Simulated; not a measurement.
Computed results, one entry a study.

### Simulated STM of Ir(100)-(3x1)-Pb surface alloy

The cell holds 12 atoms: 11 Ir and 1 Pb. Its edges and angles: a = 8.146 Å, b = 2.715 Å, c = 23.140 Å, α = 90.0°, β = 90.0°, γ = 90.0°. Vacuum lies along c.

```
method                                                                : plane-wave DFT, PBE-D3(BJ), built-in PAW; Tersoff-Hamann images (and 1 further level or step)
program                                                               : unnamed code
settings of one run                                                   : cutoff 420 eV, 8×22×1 k-mesh, Fermi-Dirac occupations, smearing width 0.05 eV, surface Ir(100)-(3x1)-Pb surface alloy, biases (-0.3, -1, -2, 0.3, 1, 2) V, heights (2.5, 4) Å, PAW set soft 2
cost                                                                  : 4 runs, 9.1 min in all on 4 threads of Intel Xeon Platinum 8259CL at 2.50GHz (Skylake/Cascade Lake), shared host (the runs of this entry)
notes                                                                 : The program’s warnings: xc potential rough in thin density. The in-plane cell was held at the value typed in, not relaxed. Spin-orbit coupling is left out, which matters for the bands of elements this heavy.
work function                                                         : 4.42 eV
filled states, sample bias -0.3 V, setpoint the mean density at 2.5 Å : corrugation 0.67 Å, highest over Pb
filled states, sample bias -0.3 V, setpoint the mean density at 4 Å   : corrugation 0.50 Å, highest over Pb
filled states, sample bias -1 V, setpoint the mean density at 2.5 Å   : corrugation 0.49 Å, highest over Pb
filled states, sample bias -1 V, setpoint the mean density at 4 Å     : corrugation 0.34 Å, highest over Pb
filled states, sample bias -2 V, setpoint the mean density at 2.5 Å   : corrugation 0.46 Å, highest over Pb
filled states, sample bias -2 V, setpoint the mean density at 4 Å     : corrugation 0.32 Å, highest over Pb
empty states, sample bias +0.3 V, setpoint the mean density at 2.5 Å  : corrugation 0.92 Å, highest over Pb
empty states, sample bias +0.3 V, setpoint the mean density at 4 Å    : corrugation 0.64 Å, highest over Pb
empty states, sample bias +1 V, setpoint the mean density at 2.5 Å    : corrugation 0.80 Å, highest over Pb
empty states, sample bias +1 V, setpoint the mean density at 4 Å      : corrugation 0.51 Å, highest over Pb
empty states, sample bias +2 V, setpoint the mean density at 2.5 Å    : corrugation 1.2 Å, highest over Pb
empty states, sample bias +2 V, setpoint the mean density at 4 Å      : corrugation 0.92 Å, highest over Pb
```

The bright spots lie over Pb in the filled states and over Pb in the empty states, with corrugations from 0.32 to 1.2 Å. Between 3 and 5 Å the density falls as exp(−2κz) with κ from 0.95 to 1.22 Å⁻¹, so the current drops by a factor of 6.7 to 12 per ångström.

[Logs are printed without paths, hosts, clocks, repeated set-up lines and the standing remarks that a program may print on its own settings, such as how far it seeks lower states.]

[Hosts, paths, dates, database ids (printed as entryN), source tags and the programs' standing remarks are cut or masked in the printed files.]
